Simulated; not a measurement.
# SrSe4S (built on the sites of a database entry of SrSO4): phonon inputs changed

Wanted: the effect of changed and faulty phonon settings on SrSe4S (built on the sites of a database entry of SrSO4).

Program: an electronic-structure code. Level of theory: DFT PBE, scalar-relativistic, plane waves, norm-conserving pseudopotentials. Results are calculated unless marked as measured.

The structure was built from a prototype and need not be the compound's stable phase.

**1. The starting structure**

Symmetry: F-43m, No. 216, cubic system. The conventional cell has a = 9.519 Å, b = 9.519 Å, c = 9.519 Å, α = 90.00°, β = 90.00°, γ = 90.00°. Sr has 12 Se at 3.92 Å nearest. S has 4 Se at 2.26 Å nearest. Nearest to Se lie 1 S at 2.26 Å and 3 Sr at 3.92 Å. Farther neighbours and most contacts between anions are not listed.

**2. Linear response at the zone centre**

The cell comes from relaxations at this level that are not shown. The zone centre is the only wavevector solved here; it holds the modes that light can see, as far as symmetry allows. No field response is asked, since the mesh shows no gap.

File input.yaml:

```yaml
crystal:
  lattice:
    - [0.0, 4.7595965469, 4.7595965469]
    - [4.7595965469, 0.0, 4.7595965469]
    - [4.7595965469, 4.7595965469, 0.0]
  atoms:
    - { symbol: Sr, position: [0.5, 0.5, 0.5] }
    - { symbol: S, position: [0.0, 0.0, 0.0] }
    - { symbol: Se, position: [0.8628027836, 0.8628027836, 0.8628027836] }
    - { symbol: Se, position: [0.4115916491, 0.8628027836, 0.8628027836] }
    - { symbol: Se, position: [0.8628027836, 0.4115916491, 0.8628027836] }
    - { symbol: Se, position: [0.8628027836, 0.8628027836, 0.4115916491] }
kpoints:
  mp_grid: { grid: [8, 8, 8] }
hamiltonian:
  xc: pbe
  pseudopotentials: { kind: nc }
scf:
  occupations: { method: methfessel_paxton, width: 0.2 }
output:
  eigenvalues: true
phonons:
  method: dfpt
```

The run is started by

```console
dft run input.yaml --threads 8 --pin off --max-ram 14336MiB --backend cpu --events-out ev --progress --plain --runs-dir out
```

Numbers of over 12 decimals in the logs are rounded to 6 here.

What it wrote:

```text
Engine: dft, x86_64-unknown-linux-gnu
Pseudopotentials: kind: nc
Pseudopotential: Sr, nc, valence charge 10, recommended cutoff 925.187132 eV (normal), Sr.nc.paw (PseudoDojo's, or run here from an input of PseudoDojo's: the run reads no file of this project's for it)
Pseudopotential: S, nc, valence charge 6, recommended cutoff 770 eV (normal), S.nc.paw (PseudoDojo's, or run here from an input of PseudoDojo's: the run reads no file of this project's for it)
Pseudopotential: Se, nc, valence charge 16, recommended cutoff 1170.089609 eV (normal), Se.nc.paw
Functional definition: PBE
  parameter kappa = 0.804
  parameter beta = 0.066725
  exchange = pbe_x(kappa = kappa, mu = beta*pi^2/3)
  correlation = pbe_c(beta = beta)
Crystal: 6 atoms, lattice volume = 215.646 Å³
Basis set: ecut = 1170.089609 eV, 19603 PW (Γ), exchange–correlation on 160×160×160 points (8 copies of the dense FFT grid, shifted against one another)
Bands: 48, of which v1, the nominal top of the filled ones, is band 40 counted from 1 (39 counted from 0)
Symmetry: 24 space group operations
k-points: 150 of 512 (irreducible under 2 space group operations, time reversal used)
Non-local potential: Sr, projectors of the file, l = 0: 2, l = 1: 2, l = 2: 2
Non-local potential: S, projectors of the file, l = 0: 2, l = 1: 2, l = 2: 2
Non-local potential: Se, projectors of the file, l = 0: 2, l = 1: 2, l = 2: 2
Initial density: superposition of atomic densities (chi_scale 0.1, normalization cell, long waves kept (reshape's long-wave potential 0.01 eV rms))
Initial wavefunctions: pseudopotential atomic-orbital guess
Functional: x = pbe(κ = 0.804, μ = 0.219515), c = pbe(β = 0.066725)
SCF iter   1: F=—  HF=-14429.516452 eV  |F-HF|=—  |Δ(HF+E_count)|=         —  Δρ=3.62e-2  dr2=6.91e0  ethr=3.10e-3  ⟨swp⟩=7.4  Hψ=31462  notcnv=0
preconditioner: auto → LDOS  [metal: Δε(μ)=0.047 eV  Ē_g=7.262 eV  σ=0.200 eV  W_gap=0.20  n_scr=58 (ndim 8)  ℏωp=14.3 eV  f_vac=0.174  D(μ)=3.93/eV (n_scr^D=14)  β→1.0]
SCF iter   2: F=—  HF=-14427.689681 eV  |F-HF|=—  |Δ(HF+E_count)|=    1.83e0  S|Δr|=    0.00e0  Δρ=1.23e-2  dr2=6.70e-1  ethr=3.10e-3  ⟨swp⟩=5.1  Hψ=14318  notcnv=0  defer=273
SCF iter   3: F=—  HF=-14427.562813 eV  |F-HF|=—  |Δ(HF+E_count)|=   1.27e-1  S|Δr|=    0.00e0  Δρ=3.14e-3  dr2=3.83e-2  ethr=8.37e-4  ⟨swp⟩=3.3  Hψ=10349  notcnv=0  defer=345
SCF iter   4: F=—  HF=-14427.554507 eV  |F-HF|=—  |Δ(HF+E_count)|=   8.31e-3  S|Δr|=    0.00e0  Δρ=8.87e-4  dr2=1.46e-3  ethr=4.78e-5  ⟨swp⟩=2.1  Hψ=9885  notcnv=0  defer=343
SCF iter   5: F=—  HF=-14427.554432 eV  |F-HF|=—  |Δ(HF+E_count)|=   7.45e-5  S|Δr|=    0.00e0  Δρ=1.38e-4  dr2=6.78e-5  ethr=1.82e-6  ⟨swp⟩=2.1  Hψ=10265  notcnv=0  defer=343
SCF iter   6: F=—  HF=-14427.554477 eV  |F-HF|=—  |Δ(HF+E_count)|=   4.53e-5  S|Δr|=    0.00e0  Δρ=3.18e-5  dr2=1.35e-6  ethr=8.48e-8  ⟨swp⟩=3.1  Hψ=14014  notcnv=0  defer=343
SCF iter   7: F=—  HF=-14427.555051 eV  |F-HF|=—  |Δ(HF+E_count)|=   5.74e-4  S|Δr|=    0.00e0  Δρ=6.82e-6  dr2=1.42e-7  ethr=1.69e-9  ⟨swp⟩=2.5  Hψ=11758  notcnv=0  defer=343
SCF iter   8: F=—  HF=-14427.555051 eV  |F-HF|=—  |Δ(HF+E_count)|=   3.71e-8  S|Δr|=    0.00e0  Δρ=1.28e-6  dr2=3.01e-9  ethr=1.78e-10  ⟨swp⟩=2.0  Hψ=9907  notcnv=0  defer=343
SCF iter   9: F=—  HF=-14427.555051 eV  |F-HF|=—  |Δ(HF+E_count)|=  2.75e-10  S|Δr|=    0.00e0  Δρ=2.75e-7  dr2=1.24e-10  ethr=3.76e-12  ⟨swp⟩=3.0  Hψ=14751  notcnv=0  defer=343
SCF iter  10: F=-14427.555051 eV  HF=-14427.555051 eV  |F-HF|=1.46e-11  |Δ(HF+E_count)|=  9.09e-12  S|Δr|=    0.00e0  Δρ=3.98e-8  dr2=2.97e-12  ethr=1.00e-12  ⟨swp⟩=20.6  Hψ=53940  notcnv=0
SCF 1 converged in 10 iterations: F = -14427.555051 eV  dr2 = 2.97e-12
DFPT response loops at Γ: preconditioner auto → none (partly filled bands, converged f_vac=0.224); β = 0.50; Broyden in place of MSR1
the run's response loops start from zero, take more passes and end by a threshold: the memory limit or budget leaves too little room for the subspace of the ground state's own states beside the solves, or none could be made (phonons.method)
SCF converged after 10 iterations
Stability not checked: this state was not tested for a lower state beside it, because cold or Methfessel-Paxton smearing, or corrected tetrahedra, fill the levels in a way that the test cannot read (fill_not_monotonic; see scf.lower_state_search)
Free energy (F): -14427.555051 eV
Harris-Foulkes:  -14427.555051 eV  (|F-HF|=1.46e-11)
Internal energy: -14427.548991 eV  (E = F + TS)
E sigma→0 (E₀):  -14427.553536 eV
Entropy (-TS):   -0.006060 eV (-1.010 meV/atom)
Fermi energy:    5.063845 eV
--- Per-component energies (eV) ---
  E_band       = -1884.963948
  E_kinetic    = 8884.768287
  E_local      = -15084.082403  (includes V_loc(G=0)·N_el)
  E_nonlocal   = -4837.884778
  E_hartree    = 5624.661626
  E_xc         = -2945.598043
  E_vxc        = -2097.088164  (∫ρ·V_xc dr)
  E_ewald      = -6069.413681
  E_smearing   = -0.006060  (= −TS)
  E_closure    = -0.000000  (closes the sum)
  Σ components = -14427.555051   (vs F -14427.555051, Δ=0.00e0)
--- Band table (eV; the first three rows and the last of 150) ---
  k-point 0: bands = [... 36 lower, 3.5996, 3.5996, 5.2742, 5.2742, 5.2742, 6.2346, 6.9500, 6.9500, ... 4 higher]
  k-point 1: bands = [... 36 lower, 3.5382, 3.7847, 5.0679, 5.0679, 5.2767, 6.4194, 7.0770, 7.1360, ... 4 higher]
  k-point 2: bands = [... 36 lower, 3.3423, 4.1278, 4.7211, 4.7211, 5.2829, 6.6331, 7.4429, 7.4429, ... 4 higher]
  k-point 149: bands = [... 36 lower, 2.7756, 4.4293, 4.4293, 4.6029, 5.2916, 6.8496, 7.5731, 7.6957, ... 4 higher]
--- Phonons (Γ-DFPT): 3 representative perturbations + reference, on 150 of 512 k-points (Σ response iterations 26) ---
  k mesh reduced under 2 symmetry operations, with k and −k counted as one. Each operation leaves every solved perturbation unchanged. A smaller set is not used because it would not reduce the number of displacements times k-points to solve
  ASR residual: 5.004e-4 → 0.000e0 eV/Å²; symmetrization residual: 1.245e-4 eV/Å²
  ASR residual per site (eV/Å²): 1.09e-5 5.00e-4 1.56e-4 1.56e-4 1.56e-4 1.56e-4
  Γ frequencies (cm⁻¹): -128.68 -128.68 -128.68 -71.87 -71.87 -71.87 0.00 0.00 0.00 40.78 40.78 40.78 46.49 46.49 176.71 299.86 299.86 299.86
  non-analytic LO–TO correction: not included (Born effective charges unavailable; polar crystals: no LO–TO splitting at Γ)
```

It took 4.1 min on 8 threads of AMD EPYC 9R45 (Zen 5), shared host; peak memory 14 GiB.

Numbers from this step:

```yaml
volume_per_atom: 35.94 Å³
gap_on_the_k_mesh: 0 eV
sum_rule_residual_before_enforcement: 5.00e-4 eV/Å²
point_group: -43m
highest_optical_mode_at_the_zone_centre_no_lo_to_term: 299.9 cm⁻¹
lowest_optical_zone_centre_mode: -128.7 cm⁻¹
```

Patterns of degenerate modes are one choice out of their space. Modes at Γ, with each element's share of the kinetic energy (negative means imaginary):

```
mode  frequency (cm⁻¹)  symmetry  Sr %  S %  Se %
   1            -128.7        T1     0    0   100
   2            -128.7        T1     0    0   100
   3            -128.7        T1     0    0   100
   4             -71.9        T2    63    0    37
   5             -71.9        T2    63    0    37
   6             -71.9        T2    63    0    37
   7               0.0  acoustic    20    7    73
   8               0.0  acoustic    20    7    73
   9               0.0  acoustic    20    7    73
  10              40.8        T2    17    5    78
  11              40.8        T2    17    5    78
  12              40.8        T2    17    5    78
  13              46.5         E     0    0   100
  14              46.5         E     0    0   100
  15             176.7        A1     0    0   100
  16             299.9        T2     0   88    12
  17             299.9        T2     0   88    12
  18             299.9        T2     0   88    12
```

Displacements in mode 2 (-128.7 cm⁻¹), the largest set to 1:
```
Sr1  0.00  0.00  0.00
S2   0.00  0.00  0.00
Se3  0.44 -0.50  0.06
Se4 -0.44  0.56 -1.00
Se5 -0.50  0.50  1.00
Se6  0.50 -0.56 -0.06
```

Displacements in mode 10 (40.8 cm⁻¹), the largest set to 1:
```
Sr1 -0.54 -0.14  0.69
S2   0.48  0.12 -0.60
Se3 -0.33 -0.09  0.41
Se4  0.54 -0.95 -0.45
Se5 -0.55  0.14  0.19
Se6  0.76  1.00 -0.67
```

Before it was imposed, the acoustic sum rule was missed by 5.0e-4 eV/Å². Small misses are needed for a sound result but don't prove that mesh and cutoff are converged. The lowest optical mode is imaginary, 128.7i cm⁻¹, so the energy falls along it.

(Part 1 of 2 ends here.)

[Logs are printed without paths, hosts, clocks, repeated set-up lines and the standing remarks that a program may print on its own settings, such as how far it seeks lower states.]

[Hosts, paths, dates, database ids (printed as entryN), source tags and the programs' standing remarks are cut or masked in the printed files.]
